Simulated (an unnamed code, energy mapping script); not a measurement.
# CrBr2: energy mapping under PBEsol+U (0.88 eV)

Wanted: the magnetic order of CrBr2, its couplings and an estimate of its ordering temperature, by PBEsol+U (0.88 eV).

Program: the unnamed code. Level of theory: PBEsol with U = 0.88 eV on Cr d, ortho-atomic projectors; plane waves, U on orthogonalised atomic orbitals unless named otherwise, collinear spin, no spin–orbit coupling. Results are calculated unless marked as measured.

## (1) The starting structure

Symmetry: C2/m, No. 12, monoclinic system. The conventional cell has a = 7.489 Å, b = 3.662 Å, c = 6.507 Å, α = 90.00°, β = 96.41°, γ = 90.00°. Cr has 6 Br at 2.55 to 3.20 Å nearest. Nearest to Br lie 3 Cr at 2.55 to 3.20 Å. Farther neighbours and most contacts between anions are not listed.

The cell comes from a database of computed structures, and need not be the one that the compound takes in experiment.

The U corrects the self-interaction that lets semilocal functionals spread d and f electrons too far. Its value here is typed, not computed.

## (2) Which atoms carry moments

One run in the crystal's own cell, under PBEsol with U = 2.8 eV on Cr d, ortho-atomic projectors, shows which elements keep a moment. Transition or f elements with 0.3 μB or more enter the spin model; moments induced on other atoms do not.

File input.yaml:

```yaml
crystal:
  lattice:
    - [3.744669, -1.831055, 0.0]
    - [3.744669, 1.831055, 0.0]
    - [-0.726847, 0.0, 6.465946]
  atoms:
    - { symbol: Cr, position: [0.0, 0.0, 0.0], spin: 3.0 }
    - { symbol: Br, position: [0.645774, 0.645774, 0.233228] }
    - { symbol: Br, position: [0.354226, 0.354226, 0.766772] }
magnetization:
  spin_polarized: true
kpoints:
  mp_grid: { grid: [8, 8, 4] }
hamiltonian:
  xc: pbesol
  hubbard:
    sites: [{ species: Cr, l: d, u_eff: 2.8 }]
    projectors: ortho-atomic
scf:
  occupations: { method: fermi_dirac, width: 0.05 }
output:
  eigenvalues: true
```

Run with:

```
$ dft run input.yaml --threads 4 --pin off --max-ram 8192MiB --backend cpu --events-out ev --progress --plain --runs-dir out
```

Numbers of over 12 decimals in the logs are rounded to 6 here.

The program printed:

```text
Engine: dft, aarch64-unknown-linux-gnu
Pseudopotentials: kind: paw
Pseudopotential: Cr, paw, valence charge 14, recommended cutoff 420 eV (normal), Cr.paw
Pseudopotential: Br, paw, valence charge 7, recommended cutoff 420 eV (normal), Br.paw
Functional definition: PBEsol
  exchange = pbesol_x
  correlation = pbesol_c
Crystal: 3 atoms, lattice volume = 88.670 Å³
Basis set: ecut = 420 eV, 1723 PW (Γ)
Bands: 20, of which v1, the nominal top of the filled ones, is band 14 counted from 1 (13 counted from 0)
Symmetry: 4 space group operations
Space group: C2/m (ITA 12), of the structure as read, at distance tolerance 4.5e-5 Å
Magnetic group: BNS 12.58 (UNI 65), of the structure as read, at distance tolerance 4.5e-5 Å
k-points: 78 of 256
Non-local potential: Cr, projectors of the file, l = 0: 3, l = 1: 2, l = 2: 3, l = 3: 1
Non-local potential: Br, projectors of the file, l = 0: 2, l = 1: 2, l = 2: 2
PAW form: soft (Blöchl's): semilocal exchange-correlation on the pseudo side does not see the compensation charge
PAW frozen core: Cr, regenerated for the run's functional, and the local potential with it (the file was generated under x = pbe(κ = 0.804, μ = 0.219515), c = pbe(β = 0.066725))
PAW frozen core: Br, regenerated for the run's functional, and the local potential with it (the file was generated under x = pbe(κ = 0.804, μ = 0.219515), c = pbe(β = 0.066725))
PAW one-centre angular grid: Cr, 590 points (default); XC on 64 Gauss nodes
PAW one-centre angular grid: Br, 110 points (default); XC on 64 Gauss nodes
Initial density: superposition of atomic densities (chi_scale 0.1, normalization cell, long waves kept (reshape's long-wave potential 0.18 eV rms))
Starting moments: Σ|m| = 3 μB on 1 of 3 sites
Initial wavefunctions: pseudopotential atomic-orbital guess
Functional: x = pbesol(κ = 0.804, μ = 0.123457), c = pbesol(β = 0.046)
SCF iter   1: F=—  HF=-8823.427033 eV  |F-HF|=—  |Δ(HF+E_count)|=         —  Δρ=7.22e-2 (↑7.22e-2 ↓2.11e-2)  dr2=1.10e1  dr2_m=1.01e0  M=4.000 μB ∫|m|=4.452 μB  β_m=1.00  ethr=3.10e-3  ⟨swp⟩=6.2  Hψ=15339  notcnv=0
preconditioner: auto → Resta (q_TF=auto, 2.251 Å⁻¹)  ε∞=5.0  [insulator: Δε(μ)=0.139 eV  Ē_g=8.803 eV  σ=0.050 eV  W_gap=0.60  n_scr=22 (ndim 8)  ℏωp=17.6 eV  f_vac=0.077  D(μ)=0.23/eV (n_scr^D=0)  ε∞_Penn≈5.0]
spin=Collinear: Resta preconditioning applied to the charge; magnetization (m = ρ↑ − ρ↓) channel mixes plain (no charge-response kernel on spin).
SCF iter   2: F=—  HF=-8822.235036 eV  |F-HF|=—  |Δ(HF+E_count)|=    1.19e0  Δρ=1.81e-2 (↑1.81e-2 ↓7.94e-3)  dr2=7.64e-1  dr2_m=5.10e-2  M=4.000 μB ∫|m|=4.419 μB  β_m=1.00  ethr=3.10e-3  ⟨swp⟩=3.0  Hψ=7862  notcnv=0  defer=160
[...]
SCF iter   8: F=—  HF=-8822.830536 eV  |F-HF|=—  |Δ(HF+E_count)|=   3.34e-4  Δρ=5.00e-4 (↑5.00e-4 ↓3.17e-4)  dr2=1.62e-4  dr2_m=9.87e-5  M=4.000 μB ∫|m|=4.331 μB  β_m=0.78  ethr=1.89e-5  ⟨swp⟩=2.3  Hψ=5632  notcnv=0  defer=160
SCF iter   9: F=—  HF=-8822.830960 eV  |F-HF|=—  |Δ(HF+E_count)|=   4.24e-4  Δρ=1.30e-4 (↑1.30e-4 ↓6.48e-5)  dr2=1.95e-5  dr2_m=6.21e-6  M=4.000 μB ∫|m|=4.322 μB  β_m=0.89  ethr=5.77e-7  ⟨swp⟩=2.0  Hψ=4824  notcnv=0  defer=160
SCF iter  10: F=—  HF=-8822.830999 eV  |F-HF|=—  |Δ(HF+E_count)|=   3.92e-5  Δρ=1.73e-5 (↑1.73e-5 ↓1.51e-5)  dr2=2.10e-6  dr2_m=7.04e-8  M=4.000 μB ∫|m|=4.319 μB  β_m=0.95  ethr=6.98e-8  ⟨swp⟩=2.0  Hψ=4534  notcnv=0  defer=160
SCF iter  11: F=—  HF=-8822.831004 eV  |F-HF|=—  |Δ(HF+E_count)|=   4.35e-6  Δρ=5.94e-6 (↑5.13e-6 ↓5.94e-6)  dr2=1.88e-7  dr2_m=7.76e-9  M=4.000 μB ∫|m|=4.319 μB  β_m=0.97  ethr=7.51e-9  ⟨swp⟩=2.0  Hψ=4261  notcnv=0  defer=160
SCF iter  12: F=-8822.831004 eV  HF=-8822.831004 eV  |F-HF|=1.76e-8  |Δ(HF+E_count)|=   4.91e-7  Δρ=3.76e-6 (↑3.76e-6 ↓1.22e-6)  dr2=2.41e-8  dr2_m=3.50e-9  M=4.000 μB ∫|m|=4.319 μB  ethr=3.57e-10  ⟨swp⟩=7.8  Hψ=11516  notcnv=0
SCF 1 converged in 12 iterations: F = -8822.831004 eV  dr2 = 2.41e-8
[...]
SCF converged after 12 iterations
Magnetization: 4.0000 μB (16.0000 up, 12.0000 down)
Absolute magnetization: 4.3156 μB (∫|ρ↑−ρ↓|, with the PAW one-centre terms)
Spin contamination: 0.0541 ħ² per cell (⟨S²⟩ above its minimum at these occupations)
Per-site moments (μB) at R_I (Å): [(3.575803, 1.049847), (-0.051393, 1.049847), (-0.051393, 1.049847)]
Free energy (F): -8822.831004 eV
Harris-Foulkes:  -8822.831004 eV  (|F-HF|=1.76e-8)
Internal energy: -8822.831004 eV  (E = F + TS)
E sigma→0 (E₀):  -8822.831004 eV
Entropy (-TS):   -0.000000 eV (-0.000 meV/atom)
Fermi energy:    4.361005 eV
--- Per-component energies (eV) ---
  E_band       = -382.699888
  E_kinetic    = 606.394575
  E_local      = -3155.604593  (includes V_loc(G=0)·N_el)
  E_nonlocal   = 228.562741
  E_hartree    = 1296.256852
  E_xc         = -658.061493
  E_vxc        = -380.406041  (∫ρ·V_xc dr)
  E_hubbard    = 0.809240  (on-site DFT+U / exact-exchange correction)
  E_vhub       = -4.936800  (the Hubbard potential's part of the band-sum identity)
  E_paw        = -5578.196892  (= ΣΔE_a)
  E_vpaw       = -269.215753  (= ΣTr[D̂ρ^β])
  E_aug_tail   = 0.000340  (compensation charges beyond the density's cutoff)
  E_ewald      = -1563.336315
  E_core_change = 0.344540  (= ΣΔE_core)
  E_smearing   = -0.000000  (= −TS)
  E_closure    = -0.000000  (closes the sum)
  Σ components = -8822.831004   (vs F -8822.831004, Δ=0.00e0)
--- Band table (eV; the first three rows and the last of 156) ---
  k-point 0 ↑: bands = [... 10 lower, 1.9142, 2.2305, 2.2486, 2.2742, 2.3328, 3.6191, 5.6054, 6.9650, ... 2 higher]
  k-point 1 ↑: bands = [... 10 lower, 1.8535, 1.9135, 2.2002, 2.2230, 2.3404, 3.6530, 5.6442, 7.5313, ... 2 higher]
  k-point 2 ↑: bands = [... 10 lower, 1.6319, 1.9128, 2.1698, 2.1913, 2.3389, 3.6820, 5.6830, 8.2254, ... 2 higher]
  k-point 77 ↓: bands = [... 10 lower, 1.8616, 1.9242, 6.9665, 7.7200, 8.4661, 8.4888, 8.7612, 9.1498, ... 2 higher]
Occupation matrices written to <dir>
```

Run time: 4.2 s. Hardware: 4 threads of Arm Neoverse V2, shared host; peak memory 0.54 GiB; 14 s of CPU time.

The column dr2 measures how far the density is from self-consistency, as an energy; F and HF (Harris–Foulkes) agree once it is small.

Spin moment in the sphere by atom:

```csv
atom,spin moment in the sphere (μB)
Cr1,3.58
Br2,-0.05
Br3,-0.05
```

The run ends ferromagnetic; Cr carries the moments.

## (3) One set of occupation matrices for all orders

A corrected shell can settle in several orbital fillings. One parallel run, with an occupation width a fifth wider than the orders use, therefore is to supply the occupation matrices. All orders start from them.

input.yaml, the sections that differ from step 2:

```yaml
kpoints:
  mp_grid: { grid: [8, 8, 5] }
hamiltonian:
  xc: pbesol
  hubbard:
    sites: [{ species: Cr, l: d, u_eff: 0.88 }]
    projectors: ortho-atomic
scf:
  occupations: { method: fermi_dirac, width: 0.06 }
# crystal, magnetization, output: as in step 2
```

The program printed:

```text
[...]
Crystal: 3 atoms, lattice volume = 88.670 Å³
Basis set: ecut = 420 eV, 1723 PW (Γ)
Bands: 20, of which v1, the nominal top of the filled ones, is band 14 counted from 1 (13 counted from 0)
Symmetry: 4 space group operations
[...]
k-points: 93 of 320
[...]
Starting moments: Σ|m| = 3 μB on 1 of 3 sites
[...]
SCF iter   1: F=—  HF=-8824.478908 eV  |F-HF|=—  |Δ(HF+E_count)|=         —  Δρ=6.89e-2 (↑6.89e-2 ↓2.55e-2)  dr2=1.24e1  dr2_m=7.35e-1  M=4.000 μB ∫|m|=4.237 μB  β_m=1.00  ethr=3.10e-3  ⟨swp⟩=6.1  Hψ=18308  notcnv=0
[...]
SCF iter  12: F=-8823.411955 eV  HF=-8823.411955 eV  |F-HF|=1.66e-8  |Δ(HF+E_count)|=   1.51e-7  Δρ=2.81e-6 (↑2.81e-6 ↓1.09e-6)  dr2=1.47e-8  dr2_m=1.13e-9  M=4.000 μB ∫|m|=4.248 μB  ethr=3.57e-10  ⟨swp⟩=5.1  Hψ=12671  notcnv=0
SCF 1 converged in 12 iterations: F = -8823.411955 eV  dr2 = 1.47e-8
[...]
SCF converged after 12 iterations
Magnetization: 4.0000 μB (16.0000 up, 12.0000 down)
Absolute magnetization: 4.2445 μB (∫|ρ↑−ρ↓|, with the PAW one-centre terms)
[...]
Per-site moments (μB) at R_I (Å): [(3.527534, 1.049847), (-0.031244, 1.049847), (-0.031244, 1.049847)]
Free energy (F): -8823.411955 eV
[...]
Internal energy: -8823.411831 eV  (E = F + TS)
E sigma→0 (E₀):  -8823.411893 eV
Entropy (-TS):   -0.000124 eV (-0.041 meV/atom)
Fermi energy:    4.647702 eV
[...]
--- Band table (eV; the first three rows and the last of 186) ---
  k-point 0 ↑: bands = [... 10 lower, 2.2051, 2.2886, 2.6005, 3.0150, 3.1968, 4.1595, 5.5657, 7.0131, ... 2 higher]
  k-point 1 ↑: bands = [... 10 lower, 2.1771, 2.1879, 2.6381, 3.0146, 3.2060, 4.1856, 5.5930, 7.3951, ... 2 higher]
  k-point 2 ↑: bands = [... 10 lower, 2.1428, 2.1517, 2.6524, 3.0138, 3.2140, 4.2209, 5.6373, 8.0939, ... 2 higher]
  k-point 92 ↓: bands = [... 10 lower, 1.8380, 1.8519, 6.2862, 7.3352, 7.7156, 7.7826, 8.0985, 9.1504, ... 2 higher]
Occupation matrices written to <dir>
```

It took 4.6 s on 4 threads; peak memory 0.58 GiB.

Numbers from this step:

- final state: ferromagnetic
- electrons in the corrected shells: 4.735 e
- largest moment: 3.528 μB

## (4) Parallel start in cell A (6 atoms)

Each cell gets its own parallel run on the same mesh, so that most of the mesh error cancels in the differences.

File input.yaml:

```yaml
crystal:
  lattice:
    - [3.744669, -1.831055, 0.0]
    - [0.726847, 0.0, -6.465946]
    - [3.744669, 5.493165, 0.0]
  atoms:
    - { symbol: Cr, position: [0.0, 0.0, 0.0], spin: 3.0 }
    - { symbol: Cr, position: [0.5, 0.0, 0.5], spin: 3.0 }
    - { symbol: Br, position: [0.968661, 0.766772, 0.322887] }
    - { symbol: Br, position: [0.468661, 0.766772, 0.822887] }
    - { symbol: Br, position: [0.531339, 0.233228, 0.177113] }
    - { symbol: Br, position: [0.031339, 0.233228, 0.677113] }
magnetization:
  spin_polarized: true
kpoints:
  mp_grid: { grid: [7, 5, 4] }
hamiltonian:
  xc: pbesol
  hubbard:
    sites:
      - { species: Cr, l: d, u_eff: 0.88 }
      - { site: 0, l: d, u_eff: 0.88, starting_ns: [{ spin: up, occupation_matrix: cr1_major }, { spin: down, occupation_matrix: cr1_minor }] }
      - { site: 1, l: d, u_eff: 0.88, starting_ns: [{ spin: up, occupation_matrix: cr1_major }, { spin: down, occupation_matrix: cr1_minor }] }
    projectors: ortho-atomic
    occupation_matrices:
      cr1_major:
        matrix:
          - [0.992, 0.002, 0.0, 0.0, 0.0]
          - [0.002, 0.983, 0.0, -0.008, 0.0]
          - [0.0, 0.0, 0.537, 0.0, 0.277]
          - [0.0, -0.008, 0.0, 0.986, 0.0]
          - [0.0, 0.0, 0.277, 0.0, 0.825]
      cr1_minor:
        matrix:
          - [0.044, -0.008, 0.0, 0.004, 0.0]
          - [-0.008, 0.057, 0.0, 0.012, 0.0]
          - [0.0, 0.0, 0.161, 0.0, -0.075]
          - [0.004, 0.012, 0.0, 0.061, 0.0]
          - [0.0, 0.0, -0.075, 0.0, 0.087]
scf:
  occupations: { method: fermi_dirac, width: 0.05 }
output:
  eigenvalues: true
  write_density: true
  write_potential: true
  elf: true
  volumetric_format: npy
```

The program printed:

```text
[...]
Crystal: 6 atoms, lattice volume = 177.340 Å³
Basis set: ecut = 420 eV, 3447 PW (Γ)
Bands: 38, of which v1, the nominal top of the filled ones, is band 28 counted from 1 (27 counted from 0)
Symmetry: 4 space group operations
[...]
k-points: 71 of 140
[...]
Starting moments: Σ|m| = 6 μB on 2 of 6 sites
[...]
SCF iter   1: F=—  HF=-17649.017171 eV  |F-HF|=—  |Δ(HF+E_count)|=         —  Δρ=6.60e-2 (↑6.60e-2 ↓2.47e-2)  dr2=2.24e1  dr2_m=1.43e0  M=8.000 μB ∫|m|=8.400 μB  β_m=1.00  ethr=3.10e-3  ⟨swp⟩=9.1  Hψ=25277  notcnv=0
[...]
SCF iter  12: F=-17646.823920 eV  HF=-17646.823920 eV  |F-HF|=7.19e-8  |Δ(HF+E_count)|=   5.00e-7  Δρ=1.78e-6 (↑1.78e-6 ↓1.35e-6)  dr2=3.05e-8  dr2_m=2.88e-10  M=8.000 μB ∫|m|=8.496 μB  ethr=1.79e-10  ⟨swp⟩=8.8  Hψ=18543  notcnv=0
SCF 1 converged in 12 iterations: F = -17646.823920 eV  dr2 = 3.05e-8
[...]
SCF converged after 12 iterations
Magnetization: 8.0000 μB (32.0000 up, 24.0000 down)
Absolute magnetization: 8.4890 μB (∫|ρ↑−ρ↓|, with the PAW one-centre terms)
[...]
Per-site moments (μB) at R_I (Å): [(3.527515, 1.049847), (3.527515, 1.049847), (-0.031236, 1.049847), (-0.031236, 1.049847), (-0.031236, 1.049847), (-0.031236, 1.049847)]
Free energy (F): -17646.823920 eV
[...]
Internal energy: -17646.823872 eV  (E = F + TS)
E sigma→0 (E₀):  -17646.823896 eV
Entropy (-TS):   -0.000047 eV (-0.008 meV/atom)
Fermi energy:    4.650087 eV
[...]
--- Specified on-site occupations, and those of the state reported ---
  electrons in the specified blocks: 9.4660 specified, 9.4707 found
  site 0 (l=d) ↓: largest change of an orbital's occupation 0.0011; electrons 0.4100 specified, 0.4115 found; spectral distance 0.0009
[...]
site 0 (l=d) ↑: largest change of an orbital's occupation 0.0007; electrons 4.3230 specified, 4.3239 found; spectral distance 0.0006
[...]
--- Band table (eV; the first three rows and the last of 142) ---
  k-point 0 ↑: bands = [... 24 lower, 2.6005, 2.9026, 3.0150, 3.0291, 3.1968, 3.2989, 4.1595, 4.2470, ... 6 higher]
  k-point 1 ↑: bands = [... 24 lower, 2.9355, 2.9904, 3.0909, 3.1058, 3.3371, 3.3511, 4.0517, 4.1684, ... 6 higher]
  k-point 2 ↑: bands = [... 24 lower, 3.0563, 3.0563, 3.1447, 3.1447, 3.4698, 3.4698, 3.9963, 3.9963, ... 6 higher]
  k-point 70 ↓: bands = [... 24 lower, 6.7190, 6.9357, 7.1585, 7.1973, 7.3321, 7.5603, 7.6375, 7.6678, ... 6 higher]
Occupation matrices written to <dir>
```

Run time: 17 s. Hardware: 4 threads; peak memory 1.1 GiB.

Spin moment in the sphere by atom:

```
atom  spin moment in the sphere (μB)
 Cr1                            3.53
 Cr2                            3.53
 Br3                           -0.03
 Br4                           -0.03
 Br5                           -0.03
 Br6                           -0.03
```

The run ends ferromagnetic.

Spin density in the bc plane at fractional x = 0.000, with atoms of Cr and Br within 0.2 Å of it.

Ten even steps from '_' (0.0 e/Å³) to '@' (4.8 e/Å³), each cell a mean:
```
**::____________________________..++
..________________________________..
____________________________________
____________________________________
____________________________________
____________________________________
____________________________________
____________________________________
____________________________________
____________________________________
____________________________________
____________________________________
____________________________________
____________________________________
____________________________________
____________________________________
==::______________________________::
@@==..__________________________::##
```
Columns run along b (6.5 Å), rows up along c (6.6 Å). Atoms in or near the plane, at fractional coordinates: Cr at (0.00, 0.00), Br at (0.77, 0.32), Br at (0.23, 0.68).

ELF in the bc plane at fractional x = 0.000, with atoms of Cr and Br within 0.2 Å of it. It is the smooth field of the valence electrons, not physical close to the nuclei.

Ten even steps from '0' (0.00) to '9' (0.93), each cell a mean:
```
973110000000001258
521344310000001125
125788751000000111
268989974000000001
488525996100000001
488202997200000001
478525996100000000
268989984000222100
036888751014677530
002344310048999863
100000000279966885
200000000489600686
200000000489710587
200000000279966885
111000000147899862
321100000014566412
862110000000122137
984110000000001269
```
Columns run along b (6.5 Å), rows up along c (6.6 Å). Atoms in or near the plane, at fractional coordinates: Cr at (0.00, 0.00), Br at (0.77, 0.32), Br at (0.23, 0.68).

(Continued in part 2 of 3.)

[Logs and program files are shortened in this print: banners, set-up blocks, solver, clock and traceback lines can be left out without a mark of their own.]

[Logs are printed without paths, hosts, clocks, repeated set-up lines and the standing remarks that a program may print on its own settings, such as how far it seeks lower states.]

[Hosts, paths, dates, database ids (printed as entryN), source tags and the programs' standing remarks are cut or masked in the printed files.]

[Where a cell is said to come from a database of computed structures, the database is the Materials Project.]
